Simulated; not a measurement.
# Charge state −1 of Si_Ga in GaN (F-43m), part 2 of 2

One charge state (−1) of a substitutional impurity in GaN (F-43m), run in a cell of 54 host atoms with 1 Ga taken out and 1 Si put in.

Plane-wave PAW DFT, r2SCAN and HSE06; relaxation and single points of a defect supercell at fixed charge in a uniform background.

So far: The starting structure; Relaxation, r2SCAN.

### Step 3. Single point on the relaxed structure

Level of this step: plane-wave PAW DFT, r2SCAN; single point of a supercell at fixed charge in a uniform background; PAW set soft_1.

This run also reports how far each state near the gap is spread.

qm1.semi/input.yaml

```yaml
crystal:
  checkpoint: "../qm1.relax.run"
  host: checkpoint
total_charge: -1
basis:
  ecutwfc: 500
  xc_grid: 2
hamiltonian:
  xc: r2scan
  pseudopotentials: { kind: paw, paw: { folder: soft_1 } }
kpoints:
  mp_grid: { grid: [2, 2, 2], shift: [0.5, 0.5, 0.5] }
scf:
  occupations: { method: fixed }
  max_iter: 60
output:
  forces: true
  charged_corrections:
    epsilon: 6.0
    static_epsilon: 10.56
    defect_position: [0.333333, 0.666667, 0.666667]
  eigenvalues: true
  eigenstates: { localisation: true }
checkpoint:
  read: "../qm1.relax.run"
  write: "../qm1.semi.run"
  compress: false
  write_wavefunctions: false
  write_every: 100000
```

Launch:

```
dft run input.yaml --threads 32 --pin off --max-ram 84787MiB --backend cuda --events-out ev --progress --plain --runs-dir out --max-vram 78GiB
```

Numbers of over 12 decimals in the logs are rounded to 6 here.

The program printed:

```text
[...]
Warning: the atoms were moved onto the symmetric positions of the space group found under crystal.symmetry.tolerance 1.0e-5 (fractional; [...]
Warning: checkpoint.read: the run can stay near the saved state's solution: 46 site(s) moved relative to the saved geometry (max |Δs| = 6.476e-6 fractional); [...]
crystal.checkpoint: the structure is that of <dir>, a `relax` run, at its step 6: its result, under r2scan at a charge of -1 e; 54 atoms read, 0 with a starting moment; crystal.structure_sha256 for this input is
[...]
device memory: the entry about to start is reckoned to put 8.7 GiB on a device that reports 157.9 GiB free (of which the cap on the GPU budget leaves the run 78.0 GiB)
GPU FFT provider: cuFFT
GPU libraries: cuBLAS 13.8.1, cuFFT 12.4.0, cuSOLVER 12.3.2
GPU matrix products: emulated (plane waves: as basis.precision tells), large ones in fixed point in workspaces of 1.00 GiB
Crystal: 54 atoms, lattice volume = 614.353 Å³
Basis set: ecut = 500 eV, 15593 PW (Γ), exchange–correlation on 144×144×144 points (8 copies of the dense FFT grid, shifted against one another)
Bands: 293, of which v1, the nominal top of the filled ones, is band 239 counted from 1 (238 counted from 0)
Symmetry: 2 space group operations
[...]
k-points: 3 of 8 (time reversal used)
[...]
GPU buffer pool allocated for 373248 grid points (all kernels)
GPU transforms: local potential and band sums: pruned to the plane-wave sphere, on 72×72×72
[...]
SCF iter   1: F=—  HF=-109597.461352 eV  |Δ(HF+E_count)|=         —  Δρ=1.83e-6  dr2=1.57e-8  dr2_τ=5.19e-7  Hψ=5124
eigensolver tolerance schedule: the retry pair's looser diagonalisation over-reported the residual by 29344.98 of it (diagonalisation noise at 10.26 of the residual, at the tolerance the schedule requests for it); [...]
[...]
SCF iter   2: F=—  HF=-109597.463268 eV  |Δ(HF+E_count)|=   1.92e-3  Δρ=1.17e-6  dr2=6.77e-9  dr2_τ=2.55e-10  Hψ=4943
SCF iter   3: F=-109597.463268 eV  HF=-109597.463268 eV  |Δ(HF+E_count)|=   1.38e-9  Δρ=5.36e-7  dr2=1.59e-9  dr2_τ=1.13e-10  Hψ=2339
SCF 1 converged in 3 iterations: F = -109597.463268 eV  dr2 = 1.59e-9
[...]
SCF converged after 3 iterations
Free energy (F): -109597.463268 eV
[...]
Internal energy: -109597.463268 eV  (E = F + TS)
E sigma→0 (E₀):  -109597.463268 eV
Fermi energy:    13.127444 eV
[...]
--- Forces (eV/Å), atoms counted from 1 ---
  atom   1  Ga     0.00021617     0.00028872     0.00003308
  atom   2  N     -0.00013447     0.00026423    -0.00000768
  [... 4 atoms left out ...]
  [... 48 more lines of this table ...]
  max |Σ_I F_I| component: 2.72e-3 eV/Å
--- Charged-cell corrections in eV (Makov–Payne, q = -1.000 e, ε = 6.000 of the electrons, 10.560 with the ions) ---
[...]
E_corr1          = +0.407697  (monopole, q²α_M/2εL)
  F Makov-Payne    = n/a  (the rows are of the electrons' constant alone; dft place-levels tells what screens the charge)
[...]
--- Band table (eV) ---
[...]
```

Run time: 2.6 s. Hardware: 1 × NVIDIA GB200 with 32 threads of Arm Neoverse V2, shared host; peak memory 1.4 GiB; 13 s of CPU time.

The column dr2 measures how far the density is from self-consistency, as an energy; F and HF (Harris–Foulkes) agree once it is small.

From eigenstates.tsv, first k-point; energies on the run's zero. The participation number counts the atoms that a state is spread over, of 54; bands count from 0.

| spin | band | energy (eV) | occupation | participation | largest share on | share |
| --- | --- | --- | --- | --- | --- | --- |
| both | 233 | 8.621 | 2.00 | 31.3 | N22 | 0.05 |
| both | 234 | 8.816 | 2.00 | 34.4 | N42 | 0.05 |
| both | 235 | 8.816 | 2.00 | 34.4 | N38 | 0.05 |
| both | 236 | 9.274 | 2.00 | 31.6 | N40 | 0.05 |
| both | 237 | 9.274 | 2.00 | 31.6 | N2 | 0.05 |
| both | 238 | 12.118 | 2.00 | 52.9 | N20 | 0.02 |
| both | 239 | 13.743 | 0.00 | 46.3 | Si35 | 0.04 |
| both | 240 | 13.806 | 0.00 | 45.7 | Si35 | 0.04 |
| both | 241 | 13.806 | 0.00 | 45.7 | Si35 | 0.04 |
| both | 242 | 13.972 | 0.00 | 52.2 | Ga23 | 0.03 |
| both | 243 | 14.360 | 0.00 | 45.8 | N36 | 0.04 |

Under r2SCAN at the first k-point of a 2×2×2 shifted mesh, the highest filled state is spread over 53 of 54 atoms, and the lowest empty one, 1.62 eV above it, is spread over 46 of 54 atoms.

### Step 4. Levels and charges at this geometry, HSE06

Exact exchange opens the gap and lessens the self-interaction that spreads bound carriers; this run is a single point, since a relaxation would cost many times more. This run also reports how far each state near the gap is spread.

qm1.hybm/input.yaml, as its differences from qm1.semi/input.yaml of step 3:

```diff
@@ -5,6 +5,6 @@
 basis:
-  ecutwfc: 500
+  ecutwfc: 420
   xc_grid: 2
 hamiltonian:
-  xc: r2scan
+  xc: hse06
   pseudopotentials: { kind: paw, paw: { folder: soft_1 } }
@@ -24,4 +24,3 @@
 checkpoint:
-  read: "../qm1.relax.run"
-  write: "../qm1.semi.run"
+  write: "../qm1.hybm.run"
   compress: false
```

The program printed:

```text
[...]
davidson cushion auto → on  (no smearing: the cushion is to keep the highest requested band from converging to the state above it; pin scf.eigensolver.cushion to override)
[...]
Crystal: 54 atoms, lattice volume = 614.353 Å³
Basis set: ecut = 420 eV, 12039 PW (Γ), exchange–correlation on 128×128×128 points (8 copies of the dense FFT grid, shifted against one another)
Bands: 293, of which v1, the nominal top of the filled ones, is band 239 counted from 1 (238 counted from 0)
Symmetry: 2 space group operations
[...]
k-points: 3 of 8 (time reversal used)
[...]
SCF iter   1: F=—  HF=-109390.223180 eV  |Δ(HF+E_count)|=         —  Δρ=1.08e-1  dr2=6.84e1  Hψ=2648
[...]
SCF iter   2: F=—  HF=-109377.341343 eV  |Δ(HF+E_count)|=    1.29e1  Δρ=6.61e-2  dr2=1.91e1  Hψ=2422
[...]
the search or the solves at the SCF's close seem to have found levels that the self-consistency loop had missed (the run counts 2). By its estimate they hold under 1e-12 electrons; where the run keeps them, the occupations were computed again with them
hybrid SCF converged: 2 outer / 13 inner (+10 warm-up), last move |dexx| = 1.64e-5 eV, tail = 5.47e-7 eV
Stability not checked: this state was not tested for a lower state beside it, because the functional holds exact exchange (a hybrid, or Hartree-Fock), whose exchange loop this test does not read (fock_operator; see scf.lower_state_search)
Free energy (F): -109385.621177 eV
[...]
Internal energy: -109385.621177 eV  (E = F + TS)
E sigma→0 (E₀):  -109385.621177 eV
Fermi energy:    13.230731 eV
[...]
--- Forces (eV/Å), atoms counted from 1 ---
  atom   1  Ga    -0.00801578    -0.00183593    -0.00208129
  atom   2  N      0.00768679    -0.00334661    -0.00352563
  [... 4 atoms left out ...]
  [... 48 more lines of this table ...]
  max |Σ_I F_I| component: 6.10e-5 eV/Å
[...]
E_corr1          = +0.407697  (monopole, q²α_M/2εL)
[...]
--- Band table (eV) ---
[...]
```

Wall time 16 s (1 × NVIDIA GB200 with 32 threads); peak memory 3.4 GiB; 70 s of CPU time.

Under HSE06 at a 2×2×2 shifted mesh the largest force component on this structure is 0.01 eV/Å.

Under HSE06 at the first k-point of a 2×2×2 shifted mesh, the highest filled state is spread over 53 of 54 atoms, and the lowest empty one, 1.77 eV above it, is spread over 46 of 54 atoms.

### Step 5. Summary of results

| Quantity | Value |
| --- | --- |
| charge | −1 |
| total moment | none, the run has no spin polarisation |
| energy gained in the first finished relaxation of this state as set up | 2.40 eV, from the randomly displaced start |
| largest displacement from the ideal sites (r2SCAN) | 0.17 Å |
| neighbours of Si35 (r2SCAN) | N 1.78, N 1.78, N 1.78, N 1.78, Ga 3.18, Ga 3.18, Ga 3.18, Ga 3.18, Ga 3.18, Ga 3.18, Ga 3.18, Ga 3.18, Ga 3.18, Ga 3.18 Å |
| move of Si35 off its site | 0.00 Å |
| highest filled state at the first k-point (r2SCAN, 2×2×2 shifted mesh) | spread over 53 of 54 atoms |
| lowest empty state at the first k-point (r2SCAN, 2×2×2 shifted mesh) | 1.62 eV above it, spread over 46 of 54 atoms |
| highest filled state at the first k-point (HSE06, 2×2×2 shifted mesh) | spread over 53 of 54 atoms |
| lowest empty state at the first k-point (HSE06, 2×2×2 shifted mesh) | 1.77 eV above it, spread over 46 of 54 atoms |

At charge −1 the cell relaxes by 2.40 eV from its start (a figure that depends in part on that start) in its first finished relaxation; after the last one (r2SCAN) atoms stand up to 0.17 Å from the ideal sites; at the first k-point (r2SCAN, 2×2×2 shifted mesh) the highest filled state is spread over 53 of 54 atoms and the lowest empty one lies 1.62 eV above it. The energy fell by 2.405 eV from the randomly displaced start; against the sites as typed, N34 ends farthest off, by 0.17 Å, once the mean shift is taken out. What this leaves open (r2SCAN results): r2SCAN makes the gap too small and tends to spread out bound carriers.

[Logs are printed without paths, hosts, clocks, repeated set-up lines and the standing remarks that a program may print on its own settings, such as how far it seeks lower states.]

[Hosts, paths, dates, database ids (printed as entryN), source tags and the programs' standing remarks are cut or masked in the printed files.]

[A defect's name tells the site on which it was built; relaxed atoms can leave that site.]

[For some hosts the program warned that the k-mesh of the response run may be too coarse for force constants and the static dielectric constant; such warnings are not shown here.]
